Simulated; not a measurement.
# Quasiparticle gap of MgI2/MgI2 (1T bilayer)

How far does one-shot GW move the PBE gap of MgI2/MgI2 (1T bilayer)?

Main program and level: unnamed code; PBE, then G0W0 on it, plane waves, PAW.

### 1. The structure

The cell holds 6 atoms: 2 Mg and 4 I. Cell: a = 4.210 Å, b = 4.210 Å, c = 47.000 Å, α = 90.0°, β = 90.0°, γ = 120.0°. Regions: layer 1 (MgI2), 3 atoms (1 Mg and 2 I); layer 2 (MgI2), 3 atoms (1 Mg and 2 I). Vacuum lies along c.

The start is a generated structure, not a measured one. At the settings of the band run the largest force is still 0.10 eV/Å. Spin-orbit coupling is left out unless a step names it. The default PAW set here is soft_2. Its files were made with PBE. The Coulomb interaction is cut off across the vacuum.

### 2. Relaxation

The structure is relaxed first.

This step: DFT, PBE-D3(BJ), plane waves, PAW.

Contents of input.yaml:

```yaml
crystal:
  lattice:
    - [4.21, 0.0, 0.0]
    - [-2.105, 3.6459669499, 0.0]
    - [0.0, 0.0, 47.0]
  atoms:
    - { symbol: Mg, position: [0.0, 0.0, 0.4304255319] }
    - { symbol: I, position: [0.3333333333, 0.6666666667, 0.4659574468] }
    - { symbol: I, position: [0.6666666667, 0.3333333333, 0.3948936171] }
    - { symbol: Mg, position: [0.3333333333, 0.6666666667, 0.5695744681] }
    - { symbol: I, position: [0.0, 0.0, 0.6051063829] }
    - { symbol: I, position: [0.6666666667, 0.3333333333, 0.5340425532] }
  periodic: [true, true, false]
kpoints:
  mp_grid: { grid: [6, 6, 1] }
hamiltonian:
  xc: pbe
  dispersion: d3bj
scf:
  occupations: { method: fermi_dirac, width: 0.02 }
relax:
  f_tol: 0.01
  max_steps: 100
  cell: {}
```

Started as:

```console
dft run input.yaml --threads 4 --pin off --max-ram 17510MiB --backend cpu --events-out ev --progress --plain --runs-dir out
```

Numbers of over 12 decimals in the logs are rounded to 6 here.

The log of the run:

```text
Engine: dft, aarch64-unknown-linux-gnu
Pseudopotentials: kind: paw
Pseudopotential: Mg, paw, valence charge 10, recommended cutoff 420 eV (normal), Mg.paw
Pseudopotential: I, paw, valence charge 17, recommended cutoff 420 eV (normal), I.paw
Functional definition: PBE
  parameter kappa = 0.804
  parameter beta = 0.066725
  exchange = pbe_x(kappa = kappa, mu = beta*pi^2/3)
  correlation = pbe_c(beta = beta)
Crystal: 6 atoms, lattice volume = 721.427 Å³
Basis set: ecut = 420 eV, 13939 PW (Γ), exchange–correlation on 60×60×640 points (8 copies of the dense FFT grid, shifted against one another)
Bands: 53, of which v1, the nominal top of the filled ones, is band 44 counted from 1 (43 counted from 0)
Symmetry: 6 space group operations
Space group: P3m1 (ITA 156), of the structure as read, at distance tolerance 9.0e-5 Å
k-points: 7 of 36 (time reversal used)
Non-local potential: Mg, projectors of the file, l = 0: 3, l = 1: 2, l = 2: 1
Non-local potential: I, projectors of the file, l = 0: 2, l = 1: 2, l = 2: 2, l = 3: 2
PAW form: soft (Blöchl's): semilocal exchange-correlation on the pseudo side does not see the compensation charge
PAW one-centre angular grid: Mg, 110 points (default); XC on 64 Gauss nodes
PAW one-centre angular grid: I, 590 points (default); XC on 64 Gauss nodes
Initial density: superposition of atomic densities (neutral atoms: chi_scale 0, normalization atom), corrected by the library's trained network
Initial wavefunctions: pseudopotential atomic-orbital guess
Functional: x = pbe(κ = 0.804, μ = 0.219515), c = pbe(β = 0.066725)
SCF iter   1: F=—  HF=-33907.162968 eV  |F-HF|=—  |Δ(HF+E_count)|=         —  Δρ=4.80e-4  dr2=6.89e-3  ethr=1.77e-3  ⟨swp⟩=22.6  Hψ=2599  notcnv=0  defer=2
preconditioner: auto → Resta (q_TF=auto, 1.921 Å⁻¹)  ε∞=1.6  [insulator: Δε(μ)=3.532 eV  Ē_g=9.864 eV  σ=0.020 eV  W_gap=1.00  n_scr=106 (ndim 8)  ℏωp=7.8 eV  f_vac=0.710  D(μ)=0.00/eV (n_scr^D=0)  ε∞_Penn≈1.6  vacuum switching on, ρ_ref=7.1e-3 e/Å³]
SCF iter   2: F=—  HF=-33907.159192 eV  |F-HF|=—  |Δ(HF+E_count)|=   3.78e-3  Δρ=3.06e-4  dr2=2.05e-3  ethr=7.83e-6  ⟨swp⟩=4.7  Hψ=978  notcnv=0  defer=25
SCF iter   3: F=—  HF=-33907.159099 eV  |F-HF|=—  |Δ(HF+E_count)|=   9.38e-5  Δρ=1.52e-4  dr2=2.76e-4  ethr=2.33e-6  ⟨swp⟩=2.7  Hψ=493  notcnv=0  defer=25
SCF iter   4: F=—  HF=-33907.159314 eV  |F-HF|=—  |Δ(HF+E_count)|=   2.15e-4  Δρ=5.66e-5  dr2=3.26e-5  ethr=3.14e-7  ⟨swp⟩=3.3  Hψ=578  notcnv=0  defer=25
SCF iter   5: F=—  HF=-33907.159177 eV  |F-HF|=—  |Δ(HF+E_count)|=   1.36e-4  Δρ=1.78e-5  dr2=2.56e-6  ethr=3.70e-8  ⟨swp⟩=2.9  Hψ=544  notcnv=0  defer=25
SCF iter   6: F=—  HF=-33907.159182 eV  |F-HF|=—  |Δ(HF+E_count)|=   4.14e-6  Δρ=6.06e-6  dr2=9.23e-7  ethr=2.91e-9  ⟨swp⟩=2.9  Hψ=631  notcnv=0  defer=25
SCF iter   7: F=—  HF=-33907.159182 eV  |F-HF|=—  |Δ(HF+E_count)|=   2.38e-8  Δρ=2.68e-6  dr2=1.05e-7  ethr=1.05e-9  ⟨swp⟩=3.3  Hψ=546  notcnv=0  defer=25
SCF iter   8: F=-33907.159182 eV  HF=-33907.159182 eV  |F-HF|=1.14e-7  |Δ(HF+E_count)|=   1.05e-7  Δρ=1.03e-6  dr2=6.41e-9  ethr=1.14e-10  ⟨swp⟩=6.4  Hψ=1285  notcnv=0
SCF 1 converged in 8 iterations: F = -33907.159182 eV  dr2 = 6.41e-9
  greatest PAW one-centre occupation: 1.000 electrons in one spin orbital (limit 2), on the Mg atom at site 3 (counted from 0), in its partial waves of l = 0
relax step   1: F+E_penalty+E_count = -33907.15918183 eV  Δ(F+E_penalty+E_count) = +0.000e0 eV  max|allowed force component| = 2.251e-1 eV/Å  Δτ_max = 0.0000 Å  P = -1.632 N/m  Ω = 721.427 Å³  fix = [c, alpha, beta]  reactions: c -0.000 N/m  (8 SCF iters, dr2 threshold 1.00e-7 eV, accepted)
[...]
relax step   2: F+E_penalty+E_count = -33907.18720802 eV  Δ(F+E_penalty+E_count) = -2.803e-2 eV  max|allowed force component| = 1.762e-1 eV/Å  Δτ_max = 0.1927 Å  P = -0.591 N/m  Ω = 711.602 Å³  energy of the carried Pulay correction = +2.362e-4 eV  fix = [c, alpha, beta]  reactions: c -0.000 N/m  (7 SCF iters, dr2 threshold 6.00e-7 eV, accepted)
[...]
relax step   3: F+E_penalty+E_count = -33907.19916007 eV  Δ(F+E_penalty+E_count) = -1.195e-2 eV  max|allowed force component| = 7.457e-2 eV/Å  Δτ_max = 0.0304 Å  P = -0.582 N/m  Ω = 706.940 Å³  energy of the carried Pulay correction = +3.494e-4 eV  fix = [c, alpha, beta]  reactions: c -0.000 N/m  (5 SCF iters, dr2 threshold 6.00e-7 eV, accepted)
[...]
relax step   4: F+E_penalty+E_count = -33907.20681064 eV  Δ(F+E_penalty+E_count) = -7.651e-3 eV  max|allowed force component| = 1.661e-2 eV/Å  Δτ_max = 0.0259 Å  P = -0.121 N/m  Ω = 695.588 Å³  energy of the carried Pulay correction = +6.282e-4 eV  fix = [c, alpha, beta]  reactions: c -0.000 N/m  (6 SCF iters, dr2 threshold 3.48e-7 eV, accepted)
[...]
relax step   5: F+E_penalty+E_count = -33907.20711952 eV  Δ(F+E_penalty+E_count) = -3.089e-4 eV  max|allowed force component| = 6.391e-3 eV/Å  Δτ_max = 0.0107 Å  P = +0.023 N/m  Ω = 693.854 Å³  energy of the carried Pulay correction = +6.712e-4 eV  fix = [c, alpha, beta]  reactions: c +0.000 N/m  (6 SCF iters, dr2 threshold 1.73e-8 eV, accepted)
[...]
relax step   6: F+E_penalty+E_count = -33907.20642186 eV  Δ(F+E_penalty+E_count) = +6.977e-4 eV  max|allowed force component| = 6.385e-3 eV/Å  Δτ_max = 0.0000 Å  P = +0.024 N/m  Ω = 693.854 Å³  fix = [c, alpha, beta]  reactions: c +0.000 N/m  stress off target by 2.43e-2 N/m on what of the cell is left free  SCF on the basis re-selected at this cell (its energy is not comparable with the rows above)  (6 SCF iters)
basis re-selected at this cell: Δ(F+E_penalty+E_count) = +6.977e-4 eV, ΔP = +0.001 N/m vs the last step (what re-selecting the basis moved, of the pressure what is left beyond the Pulay correction that the steps carried, after the strain that the cell walked since its last selection, with what the two solves' SCF thresholds leave and, on support functions, any second-order correction that the steps lacked; it is no m [...]
SCF converged after 6 iterations
Free energy (F): -33907.206422 eV
Harris-Foulkes:  -33907.206422 eV  (|F-HF|=5.82e-11)
Internal energy: -33907.206422 eV  (E = F + TS)
E sigma→0 (E₀):  -33907.206422 eV
Fermi energy:    -4.557179 eV
--- Per-component energies (eV) ---
  E_band       = -3232.826618
  E_kinetic    = 908.168501
  E_local      = -363535.712761  (includes V_loc(G=0)·N_el)
  E_nonlocal   = -171.205539
  E_hartree    = 180941.571326
  E_xc         = -570.587605
  E_vxc        = -589.711920  (∫ρ·V_xc dr)
  E_paw        = -19852.594351  (= ΣΔE_a)
  E_vpaw       = -1727.507871  (= ΣTr[D̂ρ^β])
  E_aug_tail   = -0.000062  (compensation charges beyond the density's cutoff)
  E_ewald      = 168374.794859
  E_disp       = -1.640790  (pairwise vdW)
  E_smearing   = -0.000000  (= −TS)
  E_closure    = 0.000000  (closes the sum)
  Σ components = -33907.206422   (vs F -33907.206422, Δ=0.00e0)
--- Forces (eV/Å), atoms counted from 1 ---
  atom   1  Mg     0.00000000     0.00000000     0.00033995
  atom   2  I      0.00000000     0.00000000     0.00316073
  atom   3  I      0.00000000    -0.00000000    -0.00638523
  atom   4  Mg     0.00000000    -0.00000000    -0.00008436
  atom   5  I      0.00000000    -0.00000000     0.00630388
  atom   6  I      0.00000000     0.00000000    -0.00333477
  max |Σ_I F_I| component: 2.06e-7 eV/Å
--- 2D stress c σ (N/m, compression-positive) ---
        0.024345       0.000000       0.000000
       -0.000000       0.024345      -0.000000
        0.000000      -0.000000       0.000000
  P = ½ c Tr σ = 0.0243 N/m
--- Relaxed structure (5 steps of the walk, 5 accepted, 1 SCFs on fresh bases) ---
  F+E_penalty+E_count = -33907.20642186 eV   max|allowed force component| = 6.385e-3 eV/Å   (the final SCF, on the basis selected at the relaxed cell)
  cell:  # Å, volume = 693.8537 Å³
    - [4.128761, 0.0, 0]
    - [-2.064380, 3.575612, 0]
    - [0, 0, 47.0]
  atoms:
    - { symbol: Mg, position: [-4.642304550589937e-18, 0, 0.427182] }
    - { symbol: I, position: [0.333333, 0.666667, 0.462853] }
    - { symbol: I, position: [0.666667, 0.333333, 0.391435] }
    - { symbol: Mg, position: [0.333333, 0.666667, 0.572822] }
    - { symbol: I, position: [4.949474812436177e-18, 0, 0.608565] }
    - { symbol: I, position: [0.666667, 0.333333, 0.537144] }
```

Run time: 34 s. Hardware: 4 threads of Arm Neoverse V1, shared host; peak memory 1.1 GiB.

Relaxation path:

```
step  energy less that of the first step (eV)  largest force component (eV/Å)  volume (Å³)
   1                                   0.0000                          0.2251       721.43
   2                                  -0.0280                          0.1762       711.60
   3                                  -0.0400                          0.0746       706.94
   4                                  -0.0476                          0.0166       695.59
   5                                  -0.0479                          0.0064       693.85
  6*                                  -0.0472                          0.0064       693.85
```

Relaxation steps marked * repeat the geometry before them on a plane-wave basis chosen anew for their cell, so energy and pressure can jump there.

The run keeps the 6 symmetry operations that it works with, so distortions that break them were not tested.

```
cell as run  before  after  change
      a (Å)   4.210  4.129  -1.9 %
      b (Å)   4.210  4.129  -1.9 %
```

The atoms that moved most (Å, along periodic axes as changes of fractional coordinates times the final cell, across vacuum about the mean position):

```
atom     dx     dy      dz  length
  I3  0.000  0.000  -0.163   0.163
  I5  0.000  0.000   0.163   0.163
 Mg4  0.000  0.000   0.153   0.153
 Mg1  0.000  0.000  -0.152   0.152
  I2  0.000  0.000  -0.146   0.146
  I6  0.000  0.000   0.146   0.146
```

Final coordinates:

```cif
data_structure
_symmetry_space_group_name_H-M 'P 1'
_symmetry_Int_Tables_number 1
_cell_length_a 4.1288
_cell_length_b 4.1288
_cell_length_c 47.0000
_cell_angle_alpha 90.000
_cell_angle_beta 90.000
_cell_angle_gamma 120.000
_cell_volume 693.85
loop_
_atom_site_label
_atom_site_type_symbol
_atom_site_fract_x
_atom_site_fract_y
_atom_site_fract_z
_atom_site_occupancy
Mg1 Mg 0.00000 0.00000 0.42718 1
I2 I 0.33333 0.66667 0.46285 1
I3 I 0.66667 0.33333 0.39143 1
Mg4 Mg 0.33333 0.66667 0.57282 1
I5 I 0.00000 0.00000 0.60856 1
I6 I 0.66667 0.33333 0.53714 1
```

### 3. The PBE band structure

Levels along a band path and on the mesh show where this functional puts the band edges.

This step: DFT, PBE, plane waves, PAW.

The cell differs from the one that the last finished run ended in (c 47.000 → 43.600 Å).

Contents of input.yaml:

```yaml
crystal:
  lattice:
    - [4.1287607801, 0.0, 0.0]
    - [-2.06438039, 3.5756117217, 0.0]
    - [0.0, 0.0, 43.6]
  atoms:
    - { symbol: Mg, position: [0.0, 0.0, 0.4215036239] }
    - { symbol: I, position: [0.3333333333, 0.6666666667, 0.4599560001] }
    - { symbol: I, position: [0.6666666667, 0.3333333333, 0.3829690009] }
    - { symbol: Mg, position: [0.3333333333, 0.6666666667, 0.5785012685] }
    - { symbol: I, position: [0.0, 0.0, 0.6170309991] }
    - { symbol: I, position: [0.6666666667, 0.3333333333, 0.540040629] }
  periodic: [true, true, false]
kpoints:
  mp_grid: { grid: [6, 6, 1] }
  band_path:
    path:
      - [0, 0, 0]
      - [0.5, 0, 0]
      - [0.3333333333333, 0.3333333333333, 0]
      - [0, 0, 0]
    npoints: 10
hamiltonian:
  xc: pbe
scf:
  occupations: { method: fermi_dirac, width: 0.02 }
  n_extra_bands: 6
output:
  eigenvalues: true
  forces: true
  stress: true
  write_density: true
  write_potential: true
  elf: true
  volumetric_format: npy
```

The log of the run:

```text
[...]
Crystal: 6 atoms, lattice volume = 643.660 Å³
Basis set: ecut = 420 eV, 12409 PW (Γ), exchange–correlation on 60×60×600 points (8 copies of the dense FFT grid, shifted against one another)
Bands: 50, of which v1, the nominal top of the filled ones, is band 44 counted from 1 (43 counted from 0)
Symmetry: 6 space group operations
[...]
k-points: 7 of 36 (time reversal used)
[...]
SCF iter   1: F=—  HF=-33905.568697 eV  |F-HF|=—  |Δ(HF+E_count)|=         —  Δρ=5.10e-4  dr2=5.08e-3  ethr=1.77e-3  ⟨swp⟩=23.9  Hψ=2459  notcnv=0
[...]
SCF iter   7: F=-33905.565627 eV  HF=-33905.565626 eV  |F-HF|=1.91e-7  |Δ(HF+E_count)|=   1.52e-7  Δρ=2.11e-6  dr2=6.64e-8  ethr=1.14e-10  ⟨swp⟩=27.4  Hψ=3428  notcnv=0
SCF 1 converged in 7 iterations: F = -33905.565627 eV  dr2 = 6.64e-8
[...]
NSCF: frozen V_eff on 31 k-points
WARN: The input density's exchange-correlation potential varies sharply where the density is thin. Do not read a vacuum level from v_tot or v_xc, or from such a field of the output density. On a cell that repeats whose density bears no net charge and no dipole along the vacuum's axis use v_es (v_loc + v_h of the components); under efield.dipole_correction with no amplitude use v_es + v_field, which holds any external [...]
SCF converged after 7 iterations
Free energy (F): -33905.565627 eV
[...]
Internal energy: -33905.565627 eV  (E = F + TS)
E sigma→0 (E₀):  -33905.565627 eV
Fermi energy:    -4.556979 eV
[...]
--- Forces (eV/Å), atoms counted from 1 ---
  atom   1  Mg     0.00000000     0.00000000    -0.02614364
  atom   2  I     -0.00000000     0.00000000    -0.00669353
  atom   3  I      0.00000000    -0.00000000    -0.10265195
  atom   4  Mg     0.00000000     0.00000000     0.02658077
  atom   5  I      0.00000000     0.00000000     0.10239304
  atom   6  I     -0.00000000     0.00000000     0.00648499
  max |Σ_I F_I| component: 3.03e-5 eV/Å
--- 2D stress c σ (N/m, compression-positive) ---
        1.945622      -0.000000       0.000000
       -0.000000       1.945622       0.000000
        0.000000       0.000000       0.000000
  P = ½ c Tr σ = 1.9456 N/m
--- Band table (eV; the first three rows and the last of 7) ---
  k-point 0: bands = [... 40 lower, -6.3805, -6.3805, -6.3266, -6.3266, -2.3708, -1.8828 (-1.8828°), -1.4303 (-1.4303°), -1.3668 (-1.3668°), ... 2 higher]
  k-point 1: bands = [... 40 lower, -6.8930, -6.6035, -6.4892, -6.4053, -1.6279 (-1.6279°), -1.5064 (-1.5064°), -0.8404 (-0.8404°), -0.7248 (-0.7249°), ... 2 higher]
  k-point 2: bands = [... 40 lower, -7.0810, -6.8005, -6.7602, -6.6448, -2.3233, -2.2038, -0.9825, -0.7619, ... 2 higher]
  k-point 6: bands = [... 40 lower, -7.3516, -7.1720, -7.1646, -6.9946, -1.9716, -1.9145, -0.2631, 0.0122, ... 2 higher]
  ° read free of the cell's end (the report's vacuum.weakly_bound_levels)
```

Run time: 21 s. Hardware: 4 threads; peak memory 1.4 GiB; 84 s of CPU time.

Reading the cycles: dr2 is the Hartree energy of the density residual (eV), the measure of convergence; HF is the Harris–Foulkes estimate of the energy, which meets the free energy F at convergence.

This step gave:

```
filled bands                    : 44
gap                             : 3.545 eV
valence top at                  : Γ
conduction bottom at            : M
least direct gap                : 3.956 eV
cell height                     : 43.60 Å
thickness between outer atoms   : 10.21 Å
ionisation potential (top face) : 6.324 eV
electron affinity (top face)    : 2.779 eV
```

Over mesh and path the gap is 3.545 eV, from k = Γ to k = (0.500, 0.000, 0.000). The least direct gap found is 3.956 eV, at k = Γ. The program's warnings for this run: xc potential rough in thin density.

The electronic bands at the labelled points (eV, zero at the top of the highest nominally filled band):

```
  point  band 41  band 42  band 43  band 44  band 45  band 46  band 47  band 48
      Γ    -0.05    -0.05     0.00     0.00     3.96     4.44     4.90     4.96
halfway    -0.75    -0.35    -0.30    -0.19     4.46     4.57     5.45     5.66
      M    -0.87    -0.66    -0.57    -0.44     3.54     3.69     5.27     5.36
halfway    -1.00    -0.87    -0.72    -0.60     4.10     4.24     5.96     6.05
      K    -1.03    -0.85    -0.84    -0.67     4.35     4.41     6.06     6.34
halfway    -0.81    -0.74    -0.52    -0.29     4.74     4.87     5.95     5.96
      Γ    -0.05    -0.05     0.00     0.00     3.96     4.44     4.90     4.96
```

Electrostatic potential energy in the ca plane at fractional y = 0.000, with atoms of Mg and I within 0.2 Å of it. With pseudopotentials it is smooth inside the atoms' cores, unlike the true potential.

Ten even steps from '0' (-18 eV) to '9' (0 eV), each cell a mean:
```
99999999999999999999862000036899999999999998
99999999999999999999875100157899999999999988
99999999999999999998877544577889999999888888
99999999999999999987777777777778999998777777
99999999999999999876567888876567899987556666
99999999999999999875567888876557899987556666
99999999999999999976667888876668999987666776
99999999999999999988777666677788999998878877
99999999999999999998876311367889999999988888
99999999999999999999873000047899999999999998
99999999999999999999862000026899999999999998
```
Columns run along c (16.0 Å, from fractional 0.22 to 0.59 of the cell; values clipped at the 3rd and 97th percentile), rows up along a (4.1 Å). Atoms in or near the plane, at fractional coordinates: Mg at (0.42, 0.00).

ELF in the ca plane at fractional y = 0.000, with atoms of Mg and I within 0.2 Å of it. It is the smooth field of the valence electrons, not physical close to the nuclei.

Values, 6 rows by 16 columns, each cell a mean:
```
0.00 0.00 0.00 0.00 0.00 0.01 0.05 0.15 0.19 0.23 0.15 0.06 0.01 0.05 0.08 0.11
0.00 0.00 0.00 0.00 0.01 0.09 0.41 0.60 0.29 0.22 0.60 0.41 0.05 0.40 0.54 0.23
0.00 0.00 0.00 0.00 0.02 0.27 0.69 0.73 0.44 0.35 0.72 0.66 0.10 0.66 0.78 0.45
0.00 0.00 0.00 0.00 0.02 0.23 0.66 0.73 0.44 0.35 0.72 0.63 0.09 0.63 0.76 0.41
0.00 0.00 0.00 0.00 0.00 0.05 0.27 0.47 0.21 0.16 0.47 0.28 0.03 0.27 0.38 0.17
0.00 0.00 0.00 0.00 0.00 0.00 0.03 0.09 0.23 0.26 0.09 0.03 0.01 0.02 0.04 0.12
```
Columns run along c (16.0 Å, from fractional 0.22 to 0.59 of the cell), rows up along a (4.1 Å). Atoms in or near the plane, at fractional coordinates: Mg at (0.42, 0.00).

(Part 1 of 2 ends here.)

[Paths, hosts, dates, memory and timing lines, banners, echoed tables and standing remarks are left out of the program output.]

[Logs are printed without paths, hosts, clocks, repeated set-up lines and the standing remarks that a program may print on its own settings, such as how far it seeks lower states.]

[Runs of the session that timed out or met a known fault of the program may be left out.]

[Cells called generated may have been cut or substituted from an entry of the Crystallography Open Database or the Materials Project.]

[Hosts, paths, dates, database ids (printed as entryN), source tags and the programs' standing remarks are cut or masked in the printed files.]
